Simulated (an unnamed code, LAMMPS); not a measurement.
# Ionic liquid ethylammonium Br- at 530 K (144 atoms): cost and accuracy of settings, part 2 of 2

One fixed geometry of ionic liquid ethylammonium Br- at 530 K (144 atoms) is solved on a ladder of settings. A setting counts as converged where the r.m.s. difference of forces stays under 1 % of the r.m.s. force.

unnamed code; Kohn-Sham DFT, PBE+D3(BJ), PAW (set soft_2), plane waves.

The cell: 24 C, 12 N, 96 H and 12 Br. The network of contacts between molecules at the start is that of the classical potential that made the cell. The density was typed from a rule of thumb and may lie off the real one at this temperature. The Brillouin zone is sampled at Γ only, in a cell whose shortest periodic width is 12 Å.

So far. Step 4 (Cutoff 250 eV): Forces differ from the reference by 206 meV/Å r.m.s., 17 % of their size, far over a tolerance of 1 %; the energy by +251 meV/atom, the pressure by +0.82 GPa and the gap by -0.018 eV. The setting is coarser than the default on purpose.

## Step 5: Functional PBEsol+D3(BJ)

PBEsol restores the gradient expansion of exchange for slowly varying densities and usually gives shorter bonds in solids than PBE. Besides, the parameters of the dispersion term change with the functional.

This step: Kohn-Sham DFT, PBEsol+D3(BJ), PAW (set soft_2), plane waves (unnamed code).

input.yaml reads:

```yaml
crystal:
  lattice:
    - [12.03862, 0.0, 0.0]
    - [0.0, 12.03862, 0.0]
    - [0.0, 0.0, 12.03862]
  atoms:
    [... the 144 atom lines of step 3 ...]
kpoints:
  mp_grid: { grid: [1, 1, 1] }
hamiltonian:
  xc: pbesol
  dispersion: d3bj
scf:
  occupations: { method: gaussian, width: 0.025 }
output:
  forces: true
  stress: true
  populations: true
  dos:
    method: { smearing: { sigma: 0.15 } }
    de: 0.1
    projected: { site_lists: { Br: [Br], C: [C], H: [H], "N": ["N"] } }
  eigenvalues: true
```

Launch:

```
dft run input.yaml --threads 8 --pin off --max-ram 15872MiB --backend cpu --events-out ev --progress --plain --runs-dir out
```

Numbers of over 12 decimals in the logs are rounded to 6 here.

Log:

```text
[...]
Crystal: 144 atoms, lattice volume = 1744.738 Å³
Basis set: ecut = 420 eV, 34049 PW (Γ), exchange–correlation on 162×162×162 points (8 copies of the dense FFT grid, shifted against one another)
Bands: 312, of which v1, the nominal top of the filled ones, is band 168 counted from 1 (167 counted from 0)
Symmetry: 1 space group operations
[...]
k-points: 1
[...]
SCF iter   1: F=—  HF=-44841.478256 eV  |F-HF|=—  |Δ(HF+E_count)|=         —  Δρ=5.22e-3  dr2=5.95e-1  ethr=1.77e-3  ⟨swp⟩=6.0  Hψ=1513  notcnv=0  defer=84
[...]
SCF iter   8: F=—  HF=-44841.320199 eV  |F-HF|=—  |Δ(HF+E_count)|=   1.93e-6  Δρ=3.04e-6  dr2=1.84e-7  ethr=3.94e-10  ⟨swp⟩=3.0  Hψ=340  notcnv=0  defer=140
SCF iter   9: F=-44841.320199 eV  HF=-44841.320199 eV  |F-HF|=1.70e-8  |Δ(HF+E_count)|=   1.98e-7  Δρ=1.11e-6  dr2=2.40e-8  ethr=2.98e-11  ⟨swp⟩=18.0  Hψ=2286  notcnv=0
SCF 1 converged in 9 iterations: F = -44841.320199 eV  dr2 = 2.40e-8
[...]
SCF converged after 9 iterations
Free energy (F): -44841.320199 eV
[...]
Internal energy: -44841.320199 eV  (E = F + TS)
E sigma→0 (E₀):  -44841.320199 eV
Fermi energy:    1.410566 eV
[...]
Σ components = -44841.320199   (vs F -44841.320199, Δ=0.00e0)
--- Forces (eV/Å), atoms counted from 1 ---
  atom   1  C      1.78939918     1.83326708    -1.43988279
  atom   2  C     -0.23515629     0.06083799     4.23463149
  atom   3  N     -1.70917404     0.02275404    -2.85639793
  atom   4  H     -2.24915568     0.32235744     0.80331214
[...]
atom 144  Br    -0.16260384     0.09944645    -0.19995280
  max |Σ_I F_I| component: 7.01e-5 eV/Å
--- Stress (GPa, compression-positive) ---
        1.887936      -0.174213       0.688026
       -0.174213       1.828293      -0.098958
        0.688026      -0.098958       1.331321
  P = ⅓ Tr σ = 1.6825 GPa (16.825 kbar)
--- Band table (eV) ---
[...]
--- Löwdin populations: 144 sites ---
  site symbol       q [e]
     0      C      4.4875
     1      C      4.1445
     2      N      5.3277
[...]
143     Br      7.6501
  spilling = 0.012112 (of n_electrons = 336.000000)
```

Run time: 9.2 s. Hardware: 8 threads of Arm Neoverse V2, shared host; peak memory 1.9 GiB; 67 s of CPU time.

Forces differ from the reference by 127 meV/Å r.m.s., 10 % of their size; the pressure by -0.19 GPa.

## Step 6: Support functions high

With localised support functions most steps grow linearly with size, though the diagonalisation grows faster unless the density matrix is cut; this run measures error and cost at this size.

This step: Kohn-Sham DFT, PBE+D3(BJ), PAW (set soft_2), localised support functions (high) (unnamed code).

input.yaml, the sections that differ from step 5:

```yaml
hamiltonian:
  xc: pbe
  dispersion: d3bj
scf:
  occupations: { method: gaussian, width: 0.025 }
  eigensolver: { kind: { support_functions: { accuracy: high } } }
  max_iter: 150
output:
  forces: true
  stress: true
  populations: true
  dos:
    method: { smearing: { sigma: 0.08 } }
    de: 0.1
    projected: { site_lists: { Br: [Br], C: [C], H: [H], "N": ["N"] } }
  eigenvalues: true
# crystal, kpoints: as in step 5
```

Log:

```text
Warning: scf.eigensolver.kind.support_functions: disabling space-group detection — the functions' gradient is summed over unrotated k-points, so no spatial operation reduces the k-mesh or symmetrises the density; time reversal is kept, so that k and −k are solved as one point where they differ and the mesh holds both, and exact exchange and, on two spinor components, a DFT+U term hold to it where the run has them: [...]
settings of this run that can trade accuracy for cost: scf.eigensolver.kind.support_functions [...]
[...]
Crystal: 144 atoms, lattice volume = 1744.738 Å³
Basis set: ecut = 420 eV, 34049 PW (Γ), exchange–correlation on 180×180×180 points (8 copies of the dense FFT grid, shifted against one another)
Bands: 202, of which v1, the nominal top of the filled ones, is band 168 counted from 1 (167 counted from 0)
Symmetry: 1 space group operations
k-points: 1
[...]
SCF iter   1: F=—  HF=-45610.469819 eV  |F-HF|=—  |Δ(HF+E_count)|=         —  Δρ=8.87e-2  dr2=1.66e2  ethr=1.00e-1
[...]
SCF iter  17: F=—  HF=-45593.211571 eV  |F-HF|=—  |Δ(HF+E_count)|=   4.86e-4  Δρ=1.69e-6  dr2=5.80e-8  ethr=4.40e-12
SCF iter  18: F=-45593.211885 eV  HF=-45593.211885 eV  |F-HF|=2.55e-9  |Δ(HF+E_count)|=   3.15e-4  Δρ=8.27e-7  dr2=1.46e-8  ethr=4.40e-12
SCF 1 converged in 18 iterations: F = -45593.215055 eV  dr2 = 1.46e-8
[...]
output.dos: on the support functions the solved levels are converged up to 3.690 eV from the Fermi level, so that the curves end at 3.171 eV, below the run's highest bands: a larger scf.n_extra_bands or scf.max_iter (beside forces or a stress its default or more) can extend them
SCF converged after 18 iterations
Stability not checked: this state was not tested for a lower state beside it, because the mixer in use, unlike msr1, does not test its closes by its own steps (another_mixer; see scf.mixing.algorithm and scf.lower_state_search)
Free energy (F): -45593.215055 eV
[...]
Internal energy: -45593.215055 eV  (E = F + TS)
E sigma→0 (E₀):  -45593.215055 eV
Fermi energy:    1.494887 eV
[...]
Σ components = -45593.215055   (vs F -45593.215055, Δ=0.00e0)
--- Forces (eV/Å), atoms counted from 1 ---
  atom   1  C      1.57092239     1.62107705    -1.43448501
  atom   2  C     -0.23762989     0.24544377     4.57456950
  atom   3  N     -1.48056528     0.02953800    -3.18491666
  atom   4  H     -2.15291338     0.31163253     0.69581211
[...]
atom 144  Br    -0.18699003     0.13929081    -0.21399701
  max |Σ_I F_I| component: 6.49e-4 eV/Å
--- Stress (GPa, compression-positive) ---
        2.053061      -0.215104       0.743725
       -0.215105       1.970603      -0.134483
        0.743725      -0.134483       1.499222
  P = ⅓ Tr σ = 1.8410 GPa (18.410 kbar)
--- Band table (eV) ---
[...]
--- Löwdin populations: 144 sites ---
  site symbol       q [e]
     0      C      4.4681
     1      C      4.1307
     2      N      5.3187
[...]
143     Br      7.6535
  spilling = 0.012753 (of n_electrons = 336.000000)
[...]
```

Run time: 1.7 min. Hardware: 8 threads; peak memory 4.4 GiB.

The program notes that the band table was not solved further than the SCF left it and it switched symmetry off.

Keys that differ from the reference: support_functions.accuracy = "high" and scf.max_iter = 150.

Forces differ from the reference by 6.8 meV/Å r.m.s., 0.56 % of their size, within a tolerance of 1 %; the energy by -3.6 meV/atom and the pressure by -0.035 GPa. It took 1.7 min and 18 cycles; the reference's time can't be set against it, since the two runs asked for unlike analyses.

## Step 7: Norm-conserving potentials (1240 eV)

Another set of potentials is tried, to see how much of the result hangs on them. Both sets freeze the same number of core electrons. Besides, the cutoff goes from 420 to 1240 eV.

This step: Kohn-Sham DFT, PBE+D3(BJ), norm-conserving pseudopotentials, plane waves (unnamed code).

input.yaml, the sections that differ from step 6:

```yaml
hamiltonian:
  xc: pbe
  dispersion: d3bj
  pseudopotentials: { kind: nc }
scf:
  occupations: { method: gaussian, width: 0.025 }
output:
  forces: true
  stress: true
  populations: true
  dos:
    method: { smearing: { sigma: 0.15 } }
    de: 0.1
    projected: { site_lists: { Br: [Br], C: [C], H: [H], "N": ["N"] } }
  eigenvalues: true
# crystal, kpoints: as in step 6
```

Log:

```text
[...]
Crystal: 144 atoms, lattice volume = 1744.738 Å³
Basis set: ecut = 1240 eV, 173157 PW (Γ), exchange–correlation on 288×288×288 points (8 copies of the dense FFT grid, shifted against one another)
Bands: 312, of which v1, the nominal top of the filled ones, is band 168 counted from 1 (167 counted from 0)
Symmetry: 1 space group operations
[...]
k-points: 1
[...]
SCF iter   1: F=—  HF=-15490.720299 eV  |F-HF|=—  |Δ(HF+E_count)|=         —  Δρ=9.80e-2  dr2=1.78e2  ethr=3.10e-3  ⟨swp⟩=6.0  Hψ=1632  notcnv=0  defer=111
[...]
SCF iter  10: F=—  HF=-15429.915743 eV  |F-HF|=—  |Δ(HF+E_count)|=   1.37e-6  Δρ=3.06e-6  dr2=1.68e-7  ethr=4.44e-10  ⟨swp⟩=2.0  Hψ=342  notcnv=0  defer=138
SCF iter  11: F=-15429.915743 eV  HF=-15429.915743 eV  |F-HF|=1.48e-9  |Δ(HF+E_count)|=   2.42e-7  Δρ=1.26e-6  dr2=2.87e-8  ethr=2.98e-11  ⟨swp⟩=22.0  Hψ=3408  notcnv=0
SCF 1 converged in 11 iterations: F = -15429.915743 eV  dr2 = 2.87e-8
SCF converged after 11 iterations
Free energy (F): -15429.915743 eV
[...]
Internal energy: -15429.915743 eV  (E = F + TS)
E sigma→0 (E₀):  -15429.915743 eV
Fermi energy:    1.502091 eV
[...]
Σ components = -15429.915743   (vs F -15429.915743, Δ=0.00e0)
--- Forces (eV/Å), atoms counted from 1 ---
  atom   1  C      1.56683558     1.62359385    -1.42371772
  atom   2  C     -0.24232642     0.24033771     4.57989270
  atom   3  N     -1.45739587     0.02472774    -3.19713034
  atom   4  H     -2.14764381     0.31084879     0.69015290
[...]
atom 144  Br    -0.18877280     0.13862346    -0.21453761
  max |Σ_I F_I| component: 9.10e-5 eV/Å
--- Stress (GPa, compression-positive) ---
        2.058468      -0.216659       0.748691
       -0.216659       1.970405      -0.136389
        0.748691      -0.136389       1.504814
  P = ⅓ Tr σ = 1.8446 GPa (18.446 kbar)
--- Band table (eV) ---
[...]
--- Löwdin populations: 144 sites ---
  site symbol       q [e]
     0      C      4.4417
     1      C      4.1039
     2      N      5.3210
[...]
143     Br      7.6590
  spilling = 0.013487 (of n_electrons = 336.000000)
```

Elapsed: 40 s, on 8 threads; peak memory 7.2 GiB; 5.1 min of CPU time.

Forces differ from the reference by 10 meV/Å r.m.s., 0.85 % of their size; the pressure by -0.032 GPa. It took 40 s and 11 cycles; the reference's time can't be set against it, since the two runs asked for unlike analyses.

## Step 8: All settings compared

Differences are against the plane-wave reference (Kohn-Sham DFT, PBE+D3(BJ), PAW (set soft_2), plane waves), whose r.m.s. force component is 1.22 eV/Å. Energies are set beside the reference only for runs with its functional, potentials and electron count. The program adds a Pulay correction for the finite basis to its stress, so pressure follows the cutoff otherwise than in a code without one. Times are for 8 threads of Arm Neoverse V2, shared host. The reference's time includes grids, which some other runs skip.

```tsv
run	Δ force, r.m.s. (meV/Å)	share of r.m.s. force (%)	Δ energy (meV/atom)	Δ pressure (GPa)	Δ gap (eV)	cycles	time	host memory (GiB)
reference	-	-	-	-	-	9	9.7 s	1.9
cutoff 250 eV	206	16.9	251	0.824	-0.0177	9	5.1 s	1.1
functional PBEsol+D3(BJ)	127	10.4	-	-0.194	-0.0033	9	9.2 s	1.9
support functions high	6.82	0.558	-3.56	-0.0354	-4.0e-4	18	1.7 min	4.4
norm-conserving potentials (1240 eV)	10.4	0.851	-	-0.0318	0.0025	11	40 s	7.2
```

## Step 9: What the reference run shows

The comparisons rest on this run, so its electronic structure is set out here.

Length of the force by element:

```tsv
element	coordination	atoms	mean length of the force (eV/Å)	spread	least	most
Br	all	12	0.353	0.0887	0.219	0.532
C	all	24	3.06	1.34	0.73	6.80
H	all	96	1.57	0.845	0.356	4.95
N	all	12	2.31	0.833	1.12	3.65
```

Löwdin charges by element (they lack the spilled electrons, 0.030 e an atom on average):

```tsv
element	coordination	atoms	mean charge (e)	spread	least	most
Br	all	12	-0.714	0.0351	-0.750	-0.653
C	all	24	-0.306	0.159	-0.500	-0.116
H	all	96	0.254	0.0702	0.156	0.385
N	all	12	-0.348	0.0222	-0.395	-0.312
```

Density of states as counts of states in windows of 1 eV (from the Fermi level), total and the larger projections:

```tsv
from (eV)	to (eV)	total	H s	C p	Br p	N p	C s	Br s
-18	-17	0.1	0.0	0.0	0.0	0.0	0.0	0.0
-17	-16	11.4	3.0	0.9	0.0	1.0	5.7	0.0
-16	-15	13.1	3.4	0.7	0.0	1.4	6.2	0.7
-15	-14	19.5	0.7	0.1	0.0	0.2	0.1	18.2
-14	-13	13.6	2.9	1.5	0.0	2.1	3.0	3.9
-13	-12	18.4	5.2	2.5	0.0	5.4	4.6	0.2
-12	-11	12.4	3.1	1.7	0.0	6.9	0.3	0.1
-11	-10	31.2	7.8	4.6	0.1	16.9	0.8	0.3
-10	-9	10.3	2.4	3.8	0.0	3.6	0.3	0.0
-9	-8	21.9	5.5	10.1	0.1	5.2	0.6	0.0
-8	-7	17.2	5.6	9.3	0.1	1.9	0.0	0.0
-7	-6	37.1	11.5	22.2	0.2	2.2	0.2	0.0
-6	-5	33.5	12.7	18.9	0.3	1.1	0.1	0.0
-5	-4	0.3	0.1	0.2	0.0	0.0	0.0	0.0
-4	-3	5.7	0.2	0.1	5.2	0.2	0.0	0.0
-3	-2	60.1	0.9	0.6	56.9	0.8	0.1	0.0
-2	-1	6.2	0.1	0.0	6.0	0.0	0.0	0.0
-1	1	0.0	0.0	0.0	0.0	0.0	0.0	0.0
1	2	2.0	0.9	0.1	0.0	0.0	0.2	0.0
2	3	12.0	5.0	1.1	0.3	0.3	1.1	0.1
3	4	33.6	12.7	3.4	0.6	1.3	2.4	0.1
4	5	41.7	13.5	5.1	0.5	2.3	2.0	0.0
```

Between -23 and -18 eV lie 24 more states.

The levels nearest the highest filled one (over half full), pooled over k-points and spins:

```tsv
level less the highest filled one (eV)	occupation
-0.419	2
-0.407	2
-0.373	2
-0.330	2
-0.162	2
0	2
3.44	0
4.03	0
4.15	0
4.3	0
4.45	0
4.54	0
```

Electrostatic potential energy in the bc plane at fractional x = 0.205, with atoms of H and N and C and Br within 0.2 Å of it. With pseudopotentials it is smooth inside the atoms' cores, unlike the true potential.

Values in eV, 13 rows by 16 columns, each cell a mean:
```
  3 -34 -44  -7   5   5   4   4   4  -6 -27 -17 -32 -34   0   5
  5   1  -2   4   5   4   2   4   4   1  -1   2  -5 -25   1   5
  4   4   2   2   4   4   4   4   5   5   5   5   3   0   3   3
  1  -9 -29  -9   4   5   4   5   5   5   5   5   5   4   4   1
  0 -26 -37  -4   4  -5 -28 -12   4   5   5   5   5   4   4   3
  2   1  -8  -5   3 -15 -46 -26   3   4   4   4   4   4  -8  -3
  4   4   3   4   5   4  -2   2   4   4   3   4   4   4   2   3
  5   5   4   3   3   5   5   5   4   4   3   4   4   5   5   5
 -2   4   3  -7 -14   3   4   4   4  -5  -2   2   2   4   0 -17
-14   3   2   1   1   1   1   4   4   1   1   3   4   5  -9 -42
  4   5   3   2   3 -10 -11   4   5   5   4   4   5   5   4   1
  5   5   4   4   4   3   3   5   5   4  -1   2   4   4   4   5
  4 -15 -23   0   5   5   5   5   5   3  -8  -6  -2  -3   2   4
```
Columns run along b (12.0 Å; values clipped at the 3rd and 97th percentile), rows up along c (12.0 Å). Atoms in or near the plane, at fractional coordinates: H at (0.37, 0.18), H at (0.25, 0.34), N at (0.12, 0.66), H at (0.17, 0.73), C at (0.81, 0.95), H at (0.62, 0.93), H at (0.83, 0.86), Br at (0.13, 0.97), Br at (0.41, 0.59).

Valence density in the bc plane at fractional x = 0.205, with atoms of H and N and C and Br within 0.2 Å of it. It is the smooth field of the valence electrons, not physical close to the nuclei.

Values in e/Å³, 13 rows by 16 columns, each cell a mean:
```
0.3 0.9 0.9 0.6 0.1 0.0 0.0 0.0 0.0 0.5 1.5 1.0 1.4 1.4 0.2 0.0
0.1 0.3 0.4 0.1 0.0 0.0 0.1 0.0 0.0 0.1 0.3 0.2 0.6 1.3 0.2 0.0
0.1 0.1 0.1 0.1 0.0 0.0 0.0 0.0 0.0 0.0 0.0 0.0 0.1 0.1 0.0 0.1
0.3 0.8 1.7 0.4 0.0 0.1 0.1 0.1 0.0 0.0 0.0 0.0 0.0 0.0 0.0 0.2
0.3 1.8 2.6 0.4 0.1 0.5 0.9 0.6 0.1 0.0 0.0 0.0 0.0 0.0 0.1 0.1
0.1 0.2 0.5 0.2 0.1 0.7 0.8 0.9 0.2 0.0 0.0 0.0 0.0 0.0 0.4 0.4
0.0 0.0 0.0 0.0 0.0 0.2 0.4 0.2 0.0 0.0 0.0 0.0 0.0 0.0 0.1 0.1
0.0 0.0 0.0 0.1 0.1 0.0 0.0 0.0 0.0 0.0 0.0 0.0 0.0 0.0 0.0 0.1
0.4 0.1 0.0 0.5 0.9 0.1 0.1 0.0 0.0 0.3 0.4 0.2 0.1 0.1 0.4 0.7
0.7 0.2 0.1 0.1 0.2 0.3 0.3 0.1 0.0 0.2 0.3 0.2 0.1 0.1 0.6 1.1
0.2 0.0 0.1 0.1 0.1 0.6 0.7 0.1 0.0 0.0 0.0 0.0 0.0 0.0 0.2 0.3
0.0 0.1 0.1 0.1 0.0 0.1 0.1 0.0 0.0 0.0 0.2 0.1 0.0 0.0 0.0 0.0
0.2 0.7 0.8 0.3 0.0 0.0 0.0 0.0 0.0 0.1 0.7 0.6 0.4 0.4 0.1 0.0
```
Columns run along b (12.0 Å), rows up along c (12.0 Å). Atoms in or near the plane, at fractional coordinates: H at (0.37, 0.18), H at (0.25, 0.34), N at (0.12, 0.66), H at (0.17, 0.73), C at (0.81, 0.95), H at (0.62, 0.93), H at (0.83, 0.86), Br at (0.13, 0.97), Br at (0.41, 0.59).

Mean Löwdin charges: Br -0.71, C -0.31, H +0.25, N -0.35 e (they miss 1.3 % of the electrons, so they add up to more than the cell's charge). The largest share in the top eV of filled states is Br p (96 % of the projected weight), and in the lowest eV of empty states H s (57 % of the projected weight).

## Step 10: Structure statistics

Bonds and neighbours are counted at the geometry of the runs.

Density 1.44 g/cm³, 12.12 Å³ an atom.

Pair distribution functions g(r), in bins of 0.2 Å:

```tsv
r (Å)	total	H-H	H-C	H-Br	H-N	C-C	C-Br
0.90	0.84	0.00	0.32	0.00	6.95	0.00	0.00
1.10	4.82	0.00	14.70	0.00	13.90	0.00	0.00
1.30	0.12	0.08	0.20	0.00	0.00	0.00	0.00
1.50	0.90	0.55	0.00	0.00	0.00	11.74	0.00
1.70	1.17	2.58	0.00	0.00	0.00	0.92	0.00
1.90	0.82	1.04	1.45	0.00	0.32	0.00	0.00
2.10	1.50	0.78	3.47	0.39	2.96	0.00	0.00
2.30	1.19	1.39	1.71	0.46	0.56	0.00	0.00
2.50	0.84	1.23	0.44	0.65	0.49	0.00	0.00
2.70	0.67	0.85	0.41	1.08	0.75	0.00	0.00
2.90	0.81	1.12	0.53	1.29	0.44	0.00	0.00
3.10	0.65	0.71	0.63	0.94	0.50	0.00	0.00
3.30	0.81	0.88	0.67	1.38	0.67	0.00	0.00
3.50	0.84	0.77	0.52	1.87	0.69	0.19	0.58
3.70	0.81	0.76	0.57	1.73	0.57	0.54	1.74
3.90	1.01	1.00	0.79	1.46	0.55	1.12	3.13
4.10	0.98	0.93	0.89	1.05	0.77	1.43	3.30
4.30	0.91	0.80	0.86	1.14	0.94	0.52	2.59
4.50	0.99	0.86	0.95	1.38	0.98	0.71	2.03
4.70	0.85	0.84	0.77	0.90	0.85	0.98	1.64
4.90	1.09	0.98	1.34	1.08	0.96	2.01	0.60
5.10	1.04	1.08	0.80	0.96	0.98	1.01	1.84
5.30	1.00	1.04	0.81	0.96	1.36	1.29	0.69
5.50	1.10	1.03	1.33	0.81	1.10	1.20	0.72
5.70	1.06	1.04	1.12	1.06	1.21	0.89	0.52
5.90	1.15	1.19	1.21	1.02	1.33	1.03	0.62
```

Bonds by pair of elements; cutoffs follow the first minimum of g(r), held within bounds set by covalent radii, and pairs that aren't listed don't count as bonded:

```tsv
pair A-B	cutoff (Å)	bonds	mean length (Å)	spread (Å)	shortest (Å)	B about A	A about B
H-C	1.34	60	1.09	0.049	0.987	0.625	2.5
H-N	1.27	36	1.02	0.03	0.972	0.375	3
C-C	1.85	12	1.52	0.051	1.42	1	1
C-N	1.79	12	1.48	0.052	1.36	0.5	1
```

How many atoms have how many bonded neighbours:

```tsv
element	mean	0	1	4
Br	0	12	0	0
C	4	0	0	24
H	1	0	96	0
N	4	0	0	12
```

By these cutoffs all C atoms have 4, all H atoms have 1 and all N atoms have 4 bonded neighbours.

A closer look about H63, picked at random: 11 atoms, nearest first, numbered in the order of the input, with positions taken from that point.

```tsv
atom	x	y	z	distance (Å)	bonds	Löwdin charge (e)	Fx	Fy	Fz (eV/Å)
H63	0.00	0.00	0.00	0.00	1	0.20	0.17	-0.54	0.30
C57	-0.48	0.94	0.23	1.08	4	-0.15	-1.66	-0.45	-1.03
H62	0.22	1.69	-0.12	1.71	1	0.21	0.69	0.62	1.39
H64	0.07	0.72	1.96	2.09	1	0.39	2.20	-1.72	1.39
N58	-0.87	0.90	1.69	2.10	4	-0.40	2.79	0.02	-1.85
H92	0.50	-0.66	-1.96	2.13	1	0.20	-1.17	-1.17	2.54
C56	-1.67	1.17	-0.66	2.15	4	-0.45	0.53	-3.03	0.27
H61	-1.18	1.22	-1.63	2.36	1	0.19	-0.89	-0.25	-0.47
H60	-2.38	0.29	-0.46	2.44	1	0.18	0.40	1.47	-0.91
H66	-1.41	0.15	2.09	2.53	1	0.37	-1.13	-0.62	0.05
H28	-1.75	-1.81	-0.60	2.58	1	0.20	-0.52	1.16	-0.26
```

The column of bonds counts only the pairs H-C within 1.34 Å, H-N within 1.27 Å, C-C within 1.85 Å, C-N within 1.79 Å; other neighbours, such as metal atoms beside each other in a compound, aren't counted, and periodic images can show an atom twice.

## Step 11: Outcome

* free energy per atom: -316.6160 eV/atom
* pressure: 1.876 GPa
* r.m.s. force component: 1.223 eV/Å
* gap (highest filled to lowest empty level): 3.436 eV
* wall time of the 5 DFT runs: 2.8 min

No finished run tests a higher cutoff or a denser k-mesh on its own, so convergence there is open. Of the numerical variants, support functions high (0.56 %) stays within 1 % of the reference; cutoff 250 eV (17 %) lies over 1 %. Among the changes of functional, dispersion, potentials or spin set against this reference, functional PBEsol+D3(BJ) moves the forces most, by 127 meV/Å r.m.s. (10 %). At 144 atoms the run with support functions high takes roughly 11 times the time of plane waves (whose run also made extra analyses, so the like-for-like ratio is larger), in 18 SCF cycles against 9. Differences between support functions and plane waves include what basis error the plane-wave run still has.

Filled and empty levels are parted by 3.44 eV (at Γ alone); a semilocal functional tends to put such gaps too low. In a disordered cell it changes from sample to sample and from frame to frame. By these cutoffs all C atoms have 4, all H atoms have 1 and all N atoms have 4 bonded neighbours.

What to keep in mind: The force components of 1.2 eV/Å r.m.s. hold both thermal displacement and the mismatch between the potential that made the cell and DFT, above all in bond lengths inside molecules. The pressure of 1.9 GPa is that of one thermal frame, in which the classical model's bond lengths enter as well as the volume, without the kinetic term and with the strain of bonds inside molecules.

[Logs are printed without paths, hosts, clocks, repeated set-up lines and the standing remarks that a program may print on its own settings, such as how far it seeks lower states.]

[Hosts, paths, dates, database ids (printed as entryN), source tags and the programs' standing remarks are cut or masked in the printed files.]
